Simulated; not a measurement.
# Deformation potentials of TiO2 (Rutile) by GW

Aim: how the gap of TiO2 (Rutile) follows strain, by a semilocal functional, a hybrid and G0W0.

Main program and level: unnamed code; a semilocal functional, HSE06 and G0W0, plane waves, PAW.

### 1. The starting structure

The structure is tetragonal, space group P4_2/mnm (No. 136). Conventional cell: a = 4.592 Å, b = 4.592 Å, c = 2.957 Å, α = 90.00°, β = 90.00°, γ = 90.00°. Nearest to Ti lie 6 O at 1.95 to 1.98 Å. Nearest to O lie 3 Ti at 1.95 to 1.98 Å. Farther neighbours and most contacts between anions are not listed.

The start is a cell from the Crystallography Open Database.

### 2. Unstrained: relaxing the ions

A relaxation at this level of theory: leftover forces would pass straight into the levels.

This step: DFT, PBE, plane waves, PAW; PAW set soft_1.

input.yaml reads:

```yaml
crystal:
  lattice:
    - [4.5922, 0.0, 0.0]
    - [0.0, 4.5922, 0.0]
    - [0.0, 0.0, 2.9574]
  atoms:
    - { symbol: Ti, position: [0.0, 0.0, 0.0] }
    - { symbol: Ti, position: [0.5, 0.5, 0.5] }
    - { symbol: O, position: [0.30496, 0.30496, 0.0] }
    - { symbol: O, position: [0.19504, 0.80496, 0.5] }
    - { symbol: O, position: [0.69504, 0.69504, 0.0] }
    - { symbol: O, position: [0.80496, 0.19504, 0.5] }
kpoints:
  mp_grid: { grid: [4, 4, 6] }
hamiltonian:
  xc: pbe
  pseudopotentials: { kind: paw, paw: { folder: soft_1 } }
scf:
  occupations: { method: fermi_dirac, width: 0.02 }
relax:
  f_tol: 0.01
```

On the command line:

```
dft run input.yaml --threads 3 --pin off --max-ram 92160MiB --backend cuda --events-out ev --progress --plain --runs-dir out --devices 1 --max-vram 13GiB
```

Numbers of over 12 decimals in the logs are rounded to 6 here.

Log:

```text
GPUs: using 1 of 1 available (devices: 1).
Engine: dft, x86_64-unknown-linux-gnu
Pseudopotentials: kind: paw
Pseudopotential: Ti, paw, valence charge 12, recommended cutoff 420 eV (normal), soft_1/Ti.paw
Pseudopotential: O, paw, valence charge 6, recommended cutoff 420 eV (normal), soft_1/O.paw
Functional definition: PBE
  parameter kappa = 0.804
  parameter beta = 0.066725
  exchange = pbe_x(kappa = kappa, mu = beta*pi^2/3)
  correlation = pbe_c(beta = beta)
device memory: the entry about to start is reckoned to put 0.9 GiB on a device that reports 53.2 GiB free (of which the cap on the GPU budget leaves the run 13.0 GiB)
GPU FFT provider: cuFFT
GPU libraries: cuBLAS 13.8.2, cuFFT 12.4.0, cuSOLVER 12.3.4
Crystal: 6 atoms, lattice volume = 62.367 Å³
Basis set: ecut = 420 eV, 1217 PW (Γ), exchange–correlation on 64×64×40 points (8 copies of the dense FFT grid, shifted against one another)
Bands: 30, of which v1, the nominal top of the filled ones, is band 24 counted from 1 (23 counted from 0)
Symmetry: 16 space group operations
Space group: P42/mnm (ITA 136), of the structure as read, at distance tolerance 4.0e-5 Å
k-points: 24 of 96
Non-local potential: Ti, projectors of the file, l = 0: 3, l = 1: 2, l = 2: 3, l = 3: 1
Non-local potential: O, projectors of the file, l = 0: 2, l = 1: 2, l = 2: 1
PAW form: soft (Blöchl's): semilocal exchange-correlation on the pseudo side does not see the compensation charge
PAW one-centre angular grid: Ti, 590 points (default); XC on 64 Gauss nodes
PAW one-centre angular grid: O, 110 points (default); XC on 64 Gauss nodes
Initial density: superposition of atomic densities (chi_scale 0.1, normalization cell, long waves kept (reshape's long-wave potential 0.00 eV rms))
Initial wavefunctions: pseudopotential atomic-orbital guess
GPU buffer pool allocated for 20480 grid points (all kernels)
GPU transforms: local potential and band sums: pruned to the plane-wave sphere, on 32×32×20
Functional: x = pbe(κ = 0.804, μ = 0.219515), c = pbe(β = 0.066725)
SCF iter   1: F=—  HF=-7277.522925 eV  |F-HF|=—  |Δ(HF+E_count)|=         —  Δρ=6.58e-2  dr2=2.62e0  ethr=3.10e-3  ⟨swp⟩=6.0  Hψ=2509  notcnv=0
preconditioner: auto → Resta (q_TF=auto, 2.612 Å⁻¹)  ε∞=8.5  [insulator: Δε(μ)=2.159 eV  Ē_g=9.709 eV  σ=0.020 eV  W_gap=1.00  n_scr=18 (ndim 8)  ℏωp=26.6 eV  f_vac=0.000  D(μ)=0.00/eV (n_scr^D=0)  ε∞_Penn≈8.5]
SCF iter   2: F=—  HF=-7277.301739 eV  |F-HF|=—  |Δ(HF+E_count)|=   2.21e-1  Δρ=3.43e-2  dr2=6.93e-1  ethr=3.10e-3  ⟨swp⟩=2.8  Hψ=1395  notcnv=0
SCF iter   3: F=—  HF=-7277.280975 eV  |F-HF|=—  |Δ(HF+E_count)|=   2.08e-2  Δρ=8.22e-3  dr2=4.79e-2  ethr=1.44e-3  ⟨swp⟩=2.6  Hψ=1223  notcnv=0
SCF iter   4: F=—  HF=-7277.290560 eV  |F-HF|=—  |Δ(HF+E_count)|=   9.59e-3  Δρ=1.98e-3  dr2=3.00e-3  ethr=9.97e-5  ⟨swp⟩=2.1  Hψ=1316  notcnv=0
SCF iter   5: F=—  HF=-7277.292723 eV  |F-HF|=—  |Δ(HF+E_count)|=   2.16e-3  Δρ=3.65e-4  dr2=8.84e-5  ethr=6.25e-6  ⟨swp⟩=2.0  Hψ=1158  notcnv=0
SCF iter   6: F=—  HF=-7277.292928 eV  |F-HF|=—  |Δ(HF+E_count)|=   2.04e-4  Δρ=1.06e-4  dr2=7.15e-6  ethr=1.84e-7  ⟨swp⟩=2.0  Hψ=1102  notcnv=0
SCF iter   7: F=-7277.292936 eV  HF=-7277.292935 eV  |F-HF|=4.06e-7  |Δ(HF+E_count)|=   7.58e-6  Δρ=2.94e-5  dr2=5.36e-7  ethr=5.21e-9  ⟨swp⟩=4.0  Hψ=2340  notcnv=0
SCF 1 converged in 7 iterations: F = -7277.292936 eV  dr2 = 5.36e-7
[...]
relax step   1: F+E_penalty+E_count = -7277.29293567 eV  Δ(F+E_penalty+E_count) = +0.000e0 eV  max|allowed force component| = 7.092e-2 eV/Å  Δτ_max = 0.0000 Å  (7 SCF iters, dr2 threshold 2.50e-6 eV, accepted)
[...]
relax step   2: F+E_penalty+E_count = -7277.29358242 eV  Δ(F+E_penalty+E_count) = -6.468e-4 eV  max|allowed force component| = 4.108e-2 eV/Å  Δτ_max = 0.0020 Å  (4 SCF iters, dr2 threshold 3.14e-7 eV, accepted)
[...]
relax step   4: F+E_penalty+E_count = -7277.29390978 eV  Δ(F+E_penalty+E_count) = -2.132e-9 eV  max|allowed force component| = 2.022e-4 eV/Å  Δτ_max = 0.0000 Å  (2 SCF iters, accepted)
SCF converged after 2 iterations
Free energy (F): -7277.293910 eV
Harris-Foulkes:  -7277.293910 eV  (|F-HF|=3.94e-9)
Internal energy: -7277.293910 eV  (E = F + TS)
E sigma→0 (E₀):  -7277.293910 eV
Fermi energy:    10.013101 eV
--- Per-component energies (eV) ---
  E_band       = -393.985329
  E_kinetic    = 1232.707625
  E_local      = -3189.665980  (includes V_loc(G=0)·N_el)
  E_nonlocal   = 323.031960
  E_hartree    = 1205.837713
  E_xc         = -520.779472
  E_vxc        = -659.128976  (∫ρ·V_xc dr)
  E_paw        = -2730.036070  (= ΣΔE_a)
  E_vpaw       = -512.612039  (= ΣTr[D̂ρ^β])
  E_aug_tail   = 0.002934  (compensation charges beyond the density's cutoff)
  E_ewald      = -3598.392620
  E_smearing   = -0.000000  (= −TS)
  E_closure    = -0.000000  (closes the sum)
  Σ components = -7277.293910   (vs F -7277.293910, Δ=0.00e0)
--- Forces (eV/Å), atoms counted from 1 ---
  atom   1  Ti    -0.00000000     0.00000000     0.00000000
  atom   2  Ti    -0.00000000     0.00000000     0.00000000
  atom   3  O     -0.00020222    -0.00020222     0.00000000
  atom   4  O      0.00020222    -0.00020222     0.00000000
  atom   5  O      0.00020222     0.00020222     0.00000000
  atom   6  O     -0.00020222     0.00020222     0.00000000
  max |Σ_I F_I| component: 1.98e-18 eV/Å
--- Relaxed structure (4 steps of the walk, 4 accepted, 0 SCFs on fresh bases) ---
  F+E_penalty+E_count = -7277.29390978 eV   max|allowed force component| = 2.022e-4 eV/Å
  atoms:
    - { symbol: Ti, position: [0, 0, 0.0] }
    - { symbol: Ti, position: [0.5, 0.5, 0.5] }
    - { symbol: O, position: [0.304213, 0.304213, 0.0] }
    - { symbol: O, position: [0.195787, 0.804213, 0.5] }
    - { symbol: O, position: [0.695787, 0.695787, 0.0] }
    - { symbol: O, position: [0.804213, 0.195787, 0.5] }
```

Run time: 6.3 s. Hardware: 1 × NVIDIA H100 80GB HBM3 (shared by 6 runs) with 3 threads of AMD EPYC 7R13 (Zen 3), shared host; peak memory 0.96 GiB; 6 s of CPU time.

No atom moved by 0.005 Å in the relaxation.

### 3. Unstrained: PBE

input.yaml reads:

```yaml
crystal:
  lattice:
    - [4.5922, 0.0, 0.0]
    - [0.0, 4.5922, 0.0]
    - [0.0, 0.0, 2.9574]
  atoms:
    - { symbol: Ti, position: [0.0, 0.0, 0.0] }
    - { symbol: Ti, position: [0.5, 0.5, 0.5] }
    - { symbol: O, position: [0.3042125292, 0.3042125292, 0.0] }
    - { symbol: O, position: [0.1957874708, 0.8042125292, 0.5] }
    - { symbol: O, position: [0.6957874708, 0.6957874708, 0.0] }
    - { symbol: O, position: [0.8042125292, 0.1957874708, 0.5] }
kpoints:
  mp_grid: { grid: [6, 6, 8] }
  band_path:
    path:
      - [0.0, 0.0, 0.0]
      - [0.0, 0.5, 0.0]
      - [0.5, 0.5, 0.0]
      - [0.0, 0.0, 0.5]
      - [0.0, 0.5, 0.5]
      - [0.5, 0.5, 0.5]
    npoints: 1
hamiltonian:
  xc: pbe
  pseudopotentials: { kind: paw, paw: { folder: soft_1 } }
scf:
  occupations: { method: fermi_dirac, width: 0.02 }
  n_extra_bands: 6
output:
  eigenvalues: true
  forces: true
  stress: true
```

Log:

```text
[...]
GPUs: using 1 of 1 available (devices: 1).
[...]
GPU FFT provider: cuFFT
GPU libraries: cuBLAS 13.8.2, cuFFT 12.4.0, cuSOLVER 12.3.4
Crystal: 6 atoms, lattice volume = 62.367 Å³
Basis set: ecut = 420 eV, 1217 PW (Γ), exchange–correlation on 64×64×40 points (8 copies of the dense FFT grid, shifted against one another)
Bands: 30, of which v1, the nominal top of the filled ones, is band 24 counted from 1 (23 counted from 0)
Symmetry: 16 space group operations
[...]
k-points: 50 of 288
[...]
GPU buffer pool allocated for 20480 grid points (all kernels)
[...]
SCF iter   1: F=—  HF=-7277.514362 eV  |F-HF|=—  |Δ(HF+E_count)|=         —  Δρ=6.55e-2  dr2=2.59e0  ethr=3.10e-3  ⟨swp⟩=5.8  Hψ=5152  notcnv=0
[...]
SCF iter   8: F=-7277.294570 eV  HF=-7277.294570 eV  |F-HF|=1.36e-8  |Δ(HF+E_count)|=   5.15e-7  Δρ=5.45e-6  dr2=1.28e-8  ethr=2.08e-10  ⟨swp⟩=6.6  Hψ=6098  notcnv=0
SCF 1 converged in 8 iterations: F = -7277.294570 eV  dr2 = 1.28e-8
[...]
NSCF: frozen V_eff on 6 k-points
SCF converged after 8 iterations
Free energy (F): -7277.294570 eV
[...]
Internal energy: -7277.294570 eV  (E = F + TS)
E sigma→0 (E₀):  -7277.294570 eV
Fermi energy:    10.012546 eV
[...]
--- Forces (eV/Å), atoms counted from 1 ---
  atom   1  Ti     0.00000000    -0.00000000     0.00000000
  atom   2  Ti     0.00000000     0.00000000     0.00000000
  atom   3  O     -0.00030365    -0.00030365     0.00000000
  atom   4  O      0.00030365    -0.00030365     0.00000000
  atom   5  O      0.00030365     0.00030365     0.00000000
  atom   6  O     -0.00030365     0.00030365     0.00000000
  max |Σ_I F_I| component: 1.95e-18 eV/Å
--- Stress (GPa, compression-positive) ---
        5.451692       0.000000       0.000000
        0.000000       5.451692       0.000000
        0.000000       0.000000       4.558360
  P = ⅓ Tr σ = 5.1539 GPa (51.539 kbar)
--- Band table (eV; the first three rows and the last of 50) ---
  k-point 0: bands = [... 20 lower, 8.3808, 8.6352, 8.6352, 9.0822, 10.9558, 11.2444, 11.4854, 11.5867, ... 2 higher]
  k-point 1: bands = [... 20 lower, 7.7588, 8.3249, 8.3249, 8.9999, 11.3232, 11.3876, 11.3914, 11.7851, ... 2 higher]
  k-point 2: bands = [... 20 lower, 7.3026, 7.5951, 7.5951, 8.6050, 11.3232, 11.6304, 11.9173, 12.2181, ... 2 higher]
  k-point 49: bands = [... 20 lower, 7.7872, 7.7872, 8.4125, 8.4125, 11.6946, 11.6946, 12.2963, 12.2963, ... 2 higher]
```

Elapsed: 7 s, on 1 × NVIDIA H100 80GB HBM3 (shared by 6 runs) with 3 threads; peak memory 0.93 GiB.

Numbers from this step:

- pressure: 5.154 GPa
- gap: 1.874 eV
- valence top at: Γ
- conduction bottom at: Γ
- least direct gap: 1.874 eV

The gap is direct, at Γ. The pressure of 5 GPa says that this functional would expand the cell; it is kept.

### 4. Unstrained: G0W0

G0W0 replaces the xc potential by the self-energy, built once from these orbitals. Only a window of levels is corrected, while the sums run over the empty bands that the input names. This step takes PAW set soft_1 files.

This step: G0W0 on PBE, plane waves, PAW; PAW set soft_1.

input.yaml, the sections that differ from step 3:

```yaml
kpoints:
  mp_grid: { grid: [4, 4, 6] }
scf:
  occupations: { method: fixed }
gw:
  n_empty_bands: 234
  ecut_chi: 140
  qp_bands: [v2, c2]
  qp_kpoints: band_edges
  screening: { model: contour_deformation }
# crystal, hamiltonian: as in step 3
# output: removed
```

Log:

```text
GPUs: using 1 of 1 available (devices: 1).
[...]
GPU FFT provider: cuFFT
GPU libraries: cuBLAS 13.8.2, cuFFT 12.4.0, cuSOLVER 12.3.4
Crystal: 6 atoms, lattice volume = 62.367 Å³
Basis set: ecut = 420 eV, 1217 PW (Γ)
Bands: 30, of which v1, the nominal top of the filled ones, is band 24 counted from 1 (23 counted from 0)
Symmetry: 16 space group operations
[...]
k-points: 24 of 96
[...]
GPU buffer pool allocated for 20480 grid points (all kernels)
[...]
SCF iter   1: F=—  HF=-7277.514274 eV  |F-HF|=—  |Δ(HF+E_count)|=         —  Δρ=6.55e-2  dr2=2.59e0  ethr=3.10e-3  ⟨swp⟩=4.0  Hψ=2317  notcnv=0  defer=47
[...]
SCF iter   9: F=-7277.293910 eV  HF=-7277.293910 eV  |F-HF|=3.71e-9  |Δ(HF+E_count)|=   4.16e-8  Δρ=3.58e-6  dr2=6.99e-9  ethr=2.08e-10  ⟨swp⟩=4.0  Hψ=1969  notcnv=0
SCF 1 converged in 9 iterations: F = -7277.293910 eV  dr2 = 6.99e-9
[...]
NSCF: frozen V_eff on 24 k-points, pencils in batches of 32, up to order 120
[...]
G₀W₀ screening: q 1/24
[... further progress lines ...]
SCF converged after 9 iterations
Free energy (F): -7277.293910 eV
[...]
Internal energy: -7277.293910 eV  (E = F + TS)
E sigma→0 (E₀):  -7277.293910 eV
Fermi energy:    9.082548 eV
[...]
--- Band table (eV; the first three rows and the last of 24) ---
  k-point 0: bands = [... 20 lower, 8.3813, 8.6357, 8.6357, 9.0825, 10.9554, 11.2441, 11.4849, 11.5863, ... 2 higher]
  k-point 1: bands = [... 20 lower, 7.3913, 8.1116, 8.1116, 8.9163, 11.3457, 11.4671, 11.5232, 11.9170, ... 2 higher]
  k-point 2: bands = [... 20 lower, 7.0408, 7.5115, 7.5115, 8.0877, 11.4487, 11.8080, 12.2318, 12.4975, ... 2 higher]
  k-point 23: bands = [... 20 lower, 7.7875, 7.7875, 8.4129, 8.4129, 11.6942, 11.6942, 12.2961, 12.2961, ... 2 higher]
--- G₀W₀: contour deformation, 7 samples at zero and on the imaginary axis and 1 off it, 96 q-points, 234 empty bands' worth ---
  eigenvalues of the whole cell's RPA ε∞ on this k-mesh (on a slab, of 1 + 4πα/V) = 7.2297, 7.2297, 8.5853; static W/v taken at q = 0 is 0.130030
  gw.qp_kpoints: band_edges: 19 of 24 stored k-points solved, in 1 pass; an edge of the gap read off the rows below is read off those points alone
    valence top: of the k-points left out ik 8 came nearest to being solved in a further pass, in band 23 (counted from 1, as in the quasiparticle table): it holds the edge there only if its correction is more favourable than any solved in that band by at least 0.739 eV; those differ by 0.136 eV
    conduction bottom: of the k-points left out ik 7 came nearest to being solved in a further pass, in band 26 (counted from 1, as in the quasiparticle table): it holds the edge there only if its correction is more favourable than any solved in that band by at least 0.522 eV; those differ by 0.182 eV
    ik  band        ε_KS         Σx   Σc(E_QP)       V_xc       Z   E_QP_lin       E_QP  E_QP is
     0    23      8.6357   -26.1818     4.4252   -21.5656  0.7161     8.4439     8.4446  root
     0    24      9.0825   -26.1401     4.6334   -21.3363  0.7043     8.9115     8.9121  root
     0    25     10.9554   -13.3958    -7.0738   -21.6924  0.7176    12.2142    12.1783  root
     0    26     11.2441   -13.3860    -6.7909   -21.3153  0.7186    12.4137    12.3825  root
     1    23      8.1116   -25.4786     4.0757   -21.2366  0.7141     7.9447     7.9453  root
     1    24      8.9163   -26.0354     4.7965   -21.0344  0.7027     8.7109     8.7118  root
     1    25     11.3457   -13.3245    -7.3931   -21.8946  0.7044    12.5600    12.5227  root
     1    26     11.4671   -13.8274    -7.0051   -22.0377  0.7135    12.7093    12.6723  root
[...]
23    23      8.4129   -26.2314     4.6632   -21.3297  0.7099     8.1732     8.1744  root
    23    24      8.4129   -26.2314     4.6632   -21.3297  0.7099     8.1732     8.1744  root
    23    25     11.6942   -13.8807    -6.9911   -21.9785  0.6987    12.8357    12.8010  root
    23    26     11.6942   -13.8807    -6.9911   -21.9785  0.6987    12.8357    12.8010  root
```

It took 47 s on 1 × NVIDIA H100 80GB HBM3 (shared by 6 runs) with 3 threads; peak memory 1.4 GiB.

Numbers from this step:

| Item | Value |
| --- | --- |
| bands summed | 258 |
| RPA ε∞ on this mesh (eigenvalues) | 7.230, 7.230, 8.585 |
| plane waves in the screening matrix | 233 |
| q-points in the mesh | 96 |
| G0W0 gap on the mesh | 3.222 eV |
| k of the valence top | 0, 0, 0 |
| k of the conduction bottom | 0, -0.5, -0.5 |
| starting gap on the mesh | 1.873 eV |
| Z at the valence top | 0.7043 |
| Z at the conduction bottom | 0.7166 |
| least direct G0W0 gap on the computed points | 3.266 eV |

The gap on the mesh goes from 1.87 eV to 3.22 eV, a correction of +1.35 eV, though a band edge has moved to another state.

### 5. Unstrained: HSE06

HSE06 mixes in a quarter of exact exchange at short range. Exchange couples all pairs of k points, which makes a full band path dear, so levels are read on the mesh and at chosen points.

This step: DFT, HSE06, plane waves, PAW; PAW set soft_1.

input.yaml: that of step 4 with these lines changed.

```diff
@@ -13,5 +13,14 @@
 kpoints:
-  mp_grid: { grid: [4, 4, 6] }
+  mp_grid: { grid: [4, 4, 4] }
+  band_path:
+    path:
+      - [0.0, 0.0, 0.0]
+      - [0.0, 0.5, 0.0]
+      - [0.5, 0.5, 0.0]
+      - [0.0, 0.0, 0.5]
+      - [0.0, 0.5, 0.5]
+      - [0.5, 0.5, 0.5]
+    npoints: 1
 hamiltonian:
-  xc: pbe
+  xc: hse06
   pseudopotentials: { kind: paw, paw: { folder: soft_1 } }
@@ -19,7 +28,4 @@
   occupations: { method: fixed }
-gw:
-  n_empty_bands: 234
-  ecut_chi: 140
-  qp_bands: [v2, c2]
-  qp_kpoints: band_edges
-  screening: { model: contour_deformation }
+  n_extra_bands: 6
+output:
+  eigenvalues: true
```

Log:

```text
[...]
GPUs: using 1 of 1 available (devices: 1).
[...]
davidson cushion auto → on  (no smearing: the cushion is to keep the highest requested band from converging to the state above it; pin scf.eigensolver.cushion to override)
[...]
GPU FFT provider: cuFFT
GPU libraries: cuBLAS 13.8.2, cuFFT 12.4.0, cuSOLVER 12.3.4
Crystal: 6 atoms, lattice volume = 62.367 Å³
Basis set: ecut = 420 eV, 1217 PW (Γ)
Bands: 30, of which v1, the nominal top of the filled ones, is band 24 counted from 1 (23 counted from 0)
Symmetry: 16 space group operations
[...]
k-points: 18 of 64
[...]
GPU buffer pool allocated for 20480 grid points (all kernels)
[...]
SCF iter   1: F=—  HF=-7277.389626 eV  |F-HF|=—  |Δ(HF+E_count)|=         —  Δρ=6.57e-2  dr2=2.63e0  ethr=1.00e-1  ⟨swp⟩=3.2  Hψ=1546  notcnv=0
[...]
hybrid outer 2: dexx = +3.517e-6 eV, tail = 2.53e-7 eV, Δε = 3.82e-3 eV (about 1.73e-4 eV left of the loop's levels)
[...]
hybrid SCF converged: 2 outer / 10 inner (+6 warm-up), last move |dexx| = 3.52e-6 eV, tail = 2.53e-7 eV
Stability not checked: this state was not tested for a lower state beside it, because the functional holds exact exchange (a hybrid, or Hartree-Fock), whose exchange loop this test does not read (fock_operator; see scf.lower_state_search)
Free energy (F): -7275.813760 eV
Frozen-core exchange: fock
[...]
Internal energy: -7275.813760 eV  (E = F + TS)
E sigma→0 (E₀):  -7275.813760 eV
Fermi energy:    8.133906 eV
[...]
--- Band table (eV; the first three rows and the last of 18) ---
  k-point 0: bands = [... 20 lower, 7.3781, 7.6908, 7.6908, 8.1339, 11.5058, 11.8093, 12.0967, 12.1963, ... 2 higher]
  k-point 1: bands = [... 20 lower, 6.1449, 6.5912, 6.5912, 7.6221, 11.9107, 12.2388, 12.5835, 12.8285, ... 2 higher]
  k-point 2: bands = [... 20 lower, 5.6097, 5.6097, 6.5335, 6.5335, 12.6961, 12.6961, 13.0240, 13.0240, ... 2 higher]
  k-point 17: bands = [... 20 lower, 6.7621, 6.7621, 7.3870, 7.3870, 12.2923, 12.2923, 12.9673, 12.9673, ... 2 higher]
```

The job ended after 15 s (1 × NVIDIA H100 80GB HBM3 (shared by 6 runs) with 3 threads; peak memory 1.3 GiB).

Numbers from this step:

| Property | Result |
| --- | --- |
| gap | 3.372 eV |
| valence top at | Γ |
| conduction bottom at | Γ |
| least direct gap | 3.372 eV |
| exact-exchange fraction | 0.25 |

The gap stands +1.50 eV against PBE.

[end of part 1 of 4]

[Paths, hosts, dates, memory and timing lines, banners, echoed tables and standing remarks are left out of the program output.]

[Logs are printed without paths, hosts, clocks, repeated set-up lines and the standing remarks that a program may print on its own settings, such as how far it seeks lower states.]

[Runs of the session that timed out or met a known fault of the program may be left out.]

[Cells called generated may have been cut or substituted from an entry of the Crystallography Open Database or the Materials Project.]

[Hosts, paths, dates, database ids (printed as entryN), source tags and the programs' standing remarks are cut or masked in the printed files.]
